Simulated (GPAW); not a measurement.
# Near-edge structure at the Ga K edge of zinc-blende (GaAs)₁₋ₓ(GaP)ₓ at x = 1, part 2 of 2

Aim: the Ga K edge in zinc-blende (GaAs)₁₋ₓ(GaP)ₓ at x = 1, one member of a composition series.

GPAW 26.7.0; X-ray absorption from dipole matrix elements to empty bands, plane-wave PAW PBE.

So far. Step 2 (The field without a hole): The mesh shows a gap of 1.67 eV. The excited electron is kept all the same, so that all members of the series, with or without a gap, are treated alike.

## Step 4: Spectrum with XCH, Ga atom 1

The holes are 7.7 Å apart. In GPAW the data set carries the hole's charge, so charge=0 means a charged cell and charge=-1 a neutral one. The excited electron is kept in the cell, where it fills the lowest empty states and screens the hole. After the field has converged, empty bands are computed with the density fixed and the dipole matrix elements are summed.

The absorber has 4 P at 2.36 Å (tetrahedral).

xas.py reads:

```python
import numpy as np
from ase import Atoms
from ase.parallel import parprint, paropen
from gpaw import GPAW, PW, FermiDirac, Mixer, MixerDif, setup_paths
from gpaw.test import gen
setup_paths.insert(0, '.')
gen('Ga', name='fch1s', xcname='PBE', corehole=(1, 0, 1), write_xml=True)
from gpaw.mpi import world
world.barrier()

atoms = Atoms('GaPGaPGaPGaPGaPGaPGaPGaP',
    cell=[[0, 5.451, 5.451],
     [5.451, 0, 5.451],
     [5.451, 5.451, 0]],
    scaled_positions=[[0, 0, 0],
     [0.125, 0.125, 0.125],
     [0, 0, 0.5],
     [0.125, 0.125, 0.625],
     [0, 0.5, 0],
     [0.125, 0.625, 0.125],
     [0, 0.5, 0.5],
     [0.125, 0.625, 0.625],
     [0.5, 0, 0],
     [0.625, 0.125, 0.125],
     [0.5, 0, 0.5],
     [0.625, 0.125, 0.625],
     [0.5, 0.5, 0],
     [0.625, 0.625, 0.125],
     [0.5, 0.5, 0.5],
     [0.625, 0.625, 0.625]],
    pbc=True)
atoms.calc = calc = GPAW(legacy_gpaw=True, mode=PW(400, force_complex_dtype=True), xc='PBE', setups={0: 'fch1s'},
    kpts={'size': (3, 3, 3), 'gamma': True}, occupations=FermiDirac(0.04),
    charge=-1, mixer=Mixer(0.1, 5, 50), maxiter=150,
    convergence={'density': 0.0001, 'eigenstates': 1e-6}, txt='scf.txt')
energy = atoms.get_potential_energy() + calc.get_reference_energy()
ef = calc.get_fermi_level()
out = dict(energy=energy, fermi=ef, forces=atoms.get_forces().tolist())
parprint(f'all-electron energy {energy:.4f} eV, Fermi level {ef:.4f} eV')
ev = np.array([[calc.get_eigenvalues(k, s) for k in range(len(calc.get_ibz_k_points()))] for s in range(calc.get_number_of_spins())])
out['homo'], out['lumo'], out['counts'] = ev[ev < ef].max(), ev[ev > ef].min(), sorted(set((ev < ef).sum((0, 2)).tolist()))
out['filled'] = (ev[:, 0] < ef).sum(1).tolist()

from ase.units import Ha
from gpaw.xas import dipole_matrix_elements
nb = int(calc.get_number_of_electrons() / 2) + 166
top, nb = nb, nb + 8 + nb // 12
nscf = calc.fixed_density(kpts={'size': (4, 4, 4), 'gamma': True}, nbands=nb,
    convergence={'bands': top, 'eigenstates': 5e-3}, maxiter=60, txt='nscf.txt')
cell = atoms.cell.array
ops = [cell.T @ U.T @ np.linalg.inv(cell.T) for U in nscf.wfs.kd.symmetry.op_scc]
filled = [32]  # bands filled in the ground state, by spin
E = np.arange(-6, 30, 0.1)
fwhm = np.interp(E, [4, 25], [1.82, 3.5])
Y, X, zero, highest = 0, 0, 1e9, 1e9
for spin in range(nscf.get_number_of_spins()):
    wfs = nscf.wfs
    mine = wfs.bd.get_slice()  # this rank's bands
    A = dipole_matrix_elements(wfs.setups[0])
    eps = np.zeros((wfs.kd.nibzkpts, nb))
    d = np.zeros((3, A.shape[1], wfs.kd.nibzkpts, nb), complex)
    for kpt in wfs.kpt_u:
        if kpt.s == spin and 0 in kpt.P_ani:
            eps[kpt.k, mine] = kpt.eps_n * Ha
            d[:, :, kpt.k, mine] = (kpt.weight * wfs.nspins / 2) ** 0.5 * np.inner(A, kpt.P_ani[0])
    world.sum(eps)
    world.sum(d)
    T = np.einsum('amkn,bmkn->abkn', d, d.conj()).real
    T = sum(np.einsum('ai,ijkn,bj->abkn', R, T, R) for R in ops) / len(ops)
    empty = np.ones_like(eps, bool) & (np.arange(nb) >= filled[spin])
    zero, highest = min(zero, eps[empty].min()), min(highest, eps[:, top - 1].min())
    lines = [(eps, T, empty)] if spin == 0 else lines + [(eps, T, empty)]
for eps, T, empty in lines:
    f = np.einsum('aakn->akn', T).reshape(3, -1)
    x = eps.ravel() - zero
    w = np.interp(x, E, fwhm) / 2.35482
    g = np.exp(-0.5 * ((E[:, None] - x) / w) ** 2) / (w * (2 * np.pi) ** 0.5)
    Y = Y + (f * empty.ravel()) @ g.T
    X = X + (f * ~empty.ravel()) @ g.T
out.update(E=E.round(2).tolist(), xas=Y.tolist(), xes=X.tolist(), zero=zero, valid=highest - zero, nk=len(eps), nb=nb)
for i in range(0, len(E), 10):
    parprint(f'{E[i]:7.2f}', *(f'{v:10.3e}' for v in Y[:, i]))
import json
with paropen('out.json', 'w') as f:
    json.dump(out, f)
```

Launch:

```console
$ OMP_NUM_THREADS=1 mpirun -n 4 gpaw python xas.py
```

Numbers of over 12 decimals in the logs are rounded to 6 here.

Log:

```text
Input parameters:
  charge: -1
  convergence: {density: 0.0001,
                eigenstates: 1e-06}
  kpts: {gamma: True,
         size: (3, 3, 3)}
  maxiter: 150
  mixer: {backend: pulay,
          beta: 0.1,
          method: separate,
          nmaxold: 5,
          weight: 50}
  mode: {ecut: 400.0,
         force_complex_dtype: True,
         name: pw}
  occupations: {fixmagmom: False,
                name: fermi-dirac,
                width: 0.04}
  setups: {0: fch1s}
  xc: PBE

Initialize ...

[... PAW data sets ...]

Reference energy: -487091.247723  # eV

Spin-paired calculation

[... convergence settings ...]
Symmetries present (total): 24
  [... symmetry matrices ...]

27 k-points: 3 x 3 x 3 Monkhorst-Pack grid
4 k-points in the irreducible part of the Brillouin zone
       k-points in crystal coordinates                weights
   0:     0.00000000    0.00000000    0.00000000          1/27
   1:     0.33333333    0.33333333   -0.33333333         12/27
   2:     0.33333333    0.33333333    0.00000000          6/27
   3:     0.33333333    0.33333333    0.33333333          8/27

Wave functions: Plane wave expansion
  Cutoff energy: 400.000 eV
  Number of coefficients (min, max): 5866, 5961
  Pulay-stress correction: 0.000000 eV/Ang^3 (de/decut=0.000000)
  Using FFTW library
  Wavefunction extrapolation:
    Improved wavefunction reuse through dual PAW basis

Occupation numbers: Fermi-Dirac:
  width: 0.0400  # eV

Eigensolver
   Davidson(niter=2)

Densities:
  Coarse grid: 36*36*36 grid
  Fine grid: 72*72*72 grid
  Total Charge: 0.000000

Density mixing:
  Method: separate
  Backend: pulay
  Linear mixing parameter: 0.1
  old densities: 5
  Width of damping distribution: 1.1
  Damping of long wavelength oscillations: 50

[... Hamiltonian set-up ...]
Number of atoms: 16
Number of atomic orbitals: 64
Number of bands in calculation: 43
Number of valence electrons: 65
Bands to converge: occupied

... initialized

Initializing position-dependent things.

Density initialized from atomic densities
Creating initial wave functions:
  43 bands from LCAO basis set

                             P
                    P
                        Ga
                      P
                Ga
             P    Ga       P

         Ga       P    Ga
                    P
              Ga
            P
                Ga
       Ga

Atomic positions and initial magnetic moments

Positions:
   0 Ga     0.000000    0.000000    0.000000    ( 0.0000,  0.0000,  0.0000)
   1 P      1.362750    1.362750    1.362750    ( 0.0000,  0.0000,  0.0000)
   2 Ga     2.725500    2.725500    0.000000    ( 0.0000,  0.0000,  0.0000)
   3 P      4.088250    4.088250    1.362750    ( 0.0000,  0.0000,  0.0000)
   4 Ga     2.725500    0.000000    2.725500    ( 0.0000,  0.0000,  0.0000)
   5 P      4.088250    1.362750    4.088250    ( 0.0000,  0.0000,  0.0000)
   6 Ga     5.451000    2.725500    2.725500    ( 0.0000,  0.0000,  0.0000)
[...]
13 P      4.088250    4.088250    6.813750    ( 0.0000,  0.0000,  0.0000)
  14 Ga     5.451000    5.451000    5.451000    ( 0.0000,  0.0000,  0.0000)
  15 P      6.813750    6.813750    6.813750    ( 0.0000,  0.0000,  0.0000)

Unit cell:
           periodic     x           y           z      points  spacing
  1. axis:    yes    0.000000    5.451000    5.451000    36     0.1748
  2. axis:    yes    5.451000    0.000000    5.451000    36     0.1748
  3. axis:    yes    5.451000    5.451000    0.000000    36     0.1748

  Lengths:   7.708878   7.708878   7.708878
  Angles:   60.000000  60.000000  60.000000

Effective grid spacing dv^(1/3) = 0.1908

iter:   1   -83.304582
iter:   2   -81.687369   -1.47  -0.79
iter:   3   -80.059457   -1.19  -0.87
iter:   4   -79.940700   -2.35  -1.13
iter:   5   -80.008027   -2.46  -1.31
iter:   6   -80.016317   -2.29  -1.67
iter:   7   -79.960952   -3.26  -1.84
iter:   8   -79.960809   -4.06  -2.23
iter:   9   -79.953222c  -3.45  -2.22
iter:  10   -79.952932c  -4.79  -2.87
iter:  11   -79.952859c  -5.45  -3.00
iter:  12   -79.952868c  -5.50  -3.15
iter:  13   -79.952850c  -6.72c -3.54
iter:  14   -79.952850c  -6.63c -3.58
iter:  15   -79.952853c  -7.60c -3.98
iter:  16   -79.952852c  -8.57c -4.19c

Converged after 16 iterations.

Dipole moment: (-24.334472, -24.334472, -24.334472) |e|*Ang

Energy contributions relative to reference atoms: (reference = -487091.247723)

Kinetic:       +206.732854
Potential:     -184.032283
External:        +0.000000
XC:            -102.697925
Entropy (-ST):   -0.017271
Local:           +0.053138
SIC:             +0.000000
--------------------------
Free energy:    -79.961487
Extrapolated:   -79.952852

Showing only first 2 kpts
 Kpt  Band  Eigenvalues  Occupancy
  0    30      4.92637    2.00000
  0    31      4.92637    2.00000
  0    32      5.66833    2.00000
  0    33      6.43607    1.59367

  1    30      3.43171    2.00000
  1    31      4.41531    2.00000
  1    32      7.07889    0.00000
[...]
Fermi level: 6.49073

No gap
No difference between direct/indirect transitions

Forces in eV/Ang:
  0 Ga    0.00000    0.00000   -0.00000
  1 P     0.06800    0.06800    0.06800
  2 Ga    0.00000   -0.00000   -0.16381
  3 P    -0.06800   -0.06800    0.06800
  4 Ga    0.00000   -0.16381   -0.00000
  5 P    -0.06800    0.06800   -0.06800
  6 Ga    0.16381    0.00000   -0.00000
[...]
13 P    -0.00069   -0.00069    0.00069
 14 Ga    0.00000    0.00000   -0.00000
 15 P     0.00069    0.00069    0.00069
Scalar-relativistic atomic PBE calculation for Ga (Gallium, Z=31)
Core hole in 1s state (1s occupation: 1.0)
600 radial gridpoints.
|------------------------------------------------|
|------------------------------------------------|
[... the atom generator's iteration count ...]

Energy contributions:
-------------------------
Kinetic:    +1582.696000
XC:           -66.183414
Potential:  -3077.448795
-------------------------
Total:      -1560.936209

state      eigenvalue         ekin         rmax
-----------------------------------------------
1s^1.0 :  -389.489147   491.277840        0.032
2s^2.0 :   -49.683385    97.080870        0.179
2p^6.0 :   -44.278459    95.840630        0.142
3s^2.0 :    -6.370658    22.110120        0.549
3p^6.0 :    -4.569804    20.074579        0.544
3d^10.0:    -1.425937    15.061013        0.502
4s^2.0 :    -0.719303     2.623253        1.733
4p^1.0 :    -0.414984     1.688292        2.088
-----------------------------------------------
(units: Bohr and Hartree)

Generating PAW setup
Kinetic energy of the core from tauc = 1590.667748
Cutoffs:
rc(s)=2.200
rc(p)=2.200
rc(d)=2.200
rc(vbar)=1.980
rc(comp)=2.200
rc(nct)=2.200

Kinetic energy of the core states: 1575.761202
Charge: 1.0
Core electrons: 27.0
Valence electrons: 3.0
Pseudo-core charge: 1.204949
Shape function alpha=2.066
Pseudo-electron charge 4.635910
state    eigenvalue         norm
--------------------------------
4s(2) :    -0.719303     1.202912
*s    :     0.280697
4p(1) :    -0.414984     1.025137
*p    :     0.585016
*d    :     0.000000
--------------------------------

Diagonalizing with gridspacing h=0.050

state   all-electron     PAW
-------------------------------
4s:      -0.719303    -0.719529
4p:      -0.414984    -0.415179
*d:                   -0.111571
*f:                   -0.022852
-------------------------------
all-electron energy -487171.2006 eV, Fermi level 6.4907 eV
[...]
27.00  1.272e-07  1.272e-07  1.272e-07
  28.00  1.399e-07  1.399e-07  1.399e-07
  29.00  1.435e-07  1.435e-07  1.435e-07
```

It took 47 s on 4 MPI ranks of AMD EPYC 7B13 (Zen 3), shared host; peak memory 0.42 GiB; 3.1 min of CPU time.

The Ga K spectrum, Ga atom 1, excited-electron core hole (neutral cell) (energy from the bottom of the conduction band, which holds the excited electron; intensity scaled to a mean of 1 over the first 20 eV):

| E (eV) | intensity |
| --- | --- |
| -2.00 | 0.00 |
| -1.25 | 0.01 |
| -0.50 | 0.05 |
| 0.25 | 0.23 |
| 1.00 | 0.56 |
| 1.75 | 0.92 |
| 2.50 | 1.27 |
| 3.25 | 1.61 |
| 4.00 | 1.70 |
| 4.75 | 1.41 |
| 5.50 | 1.06 |
| 6.25 | 0.89 |
| 7.00 | 0.92 |
| 7.75 | 0.95 |
| 8.50 | 0.89 |
| 9.25 | 0.88 |
| 10.00 | 1.00 |
| 10.75 | 1.10 |
| 11.50 | 1.10 |
| 12.25 | 1.04 |
| 13.00 | 1.00 |
| 13.75 | 0.99 |
| 14.50 | 0.98 |
| 15.25 | 0.93 |
| 16.00 | 0.89 |
| 16.75 | 0.91 |
| 17.50 | 0.93 |
| 18.25 | 0.90 |
| 19.00 | 0.83 |
| 19.75 | 0.80 |
| 20.50 | 0.80 |
| 21.25 | 0.82 |
| 22.00 | 0.81 |
| 22.75 | 0.76 |
| 23.50 | 0.71 |
| 24.25 | 0.68 |
| 25.00 | 0.69 |
| 25.75 | 0.73 |

Main maxima below 25 eV (height): 3.8 eV (1.72), 7.6 eV (0.95), 11.2 eV (1.12) and 17.4 eV (0.93). A K edge sees empty p states on the absorber.

The energy difference (zero at 10402 eV) isn't read as a photon energy: for so heavy an absorber the terms left out (the hole's spin, the functional's error) amount to tens of eV or more.

## Step 5: Outcome

```
absorber and edge             : Ga K, atom 1 of the ground-state input (counted from 1)
surroundings                  : 4 P at 2.36 Å (tetrahedral)
highest intensity below 24 eV : 3.8 eV above the zero, height 1.72
```

What this shows: The Ga K edge of atom 1, with 4 P at 2.36 Å (tetrahedral), has its highest intensity of the first 24 eV at 3.8 eV above the zero, 1.7 times the mean level of the first 20 eV (Gaussian full width 1.82 eV up to 4 eV, rising linearly to 3.5 eV at 25 eV). The script folds with a Gaussian, whereas the core hole's own line is a Lorentzian, so the onset is too steep and the first peak too high.

[Banner, clock and machine lines of the logs are left out without a mark of their own.]

[Logs are printed without paths, hosts, clocks, repeated set-up lines and the standing remarks that a program may print on its own settings, such as how far it seeks lower states.]

[Hosts, paths, dates, database ids (printed as entryN), source tags and the programs' standing remarks are cut or masked in the printed files.]

[Lists of maxima count a maximum above −3 eV only where it reaches 4 % of the highest in the window and stands out from its surroundings by 2 % of it (1.5 % where it reaches 55 %); shoulders and weaker maxima are passed over, and of the rest the first, up to two pre-edge ones and the few strongest are named.]
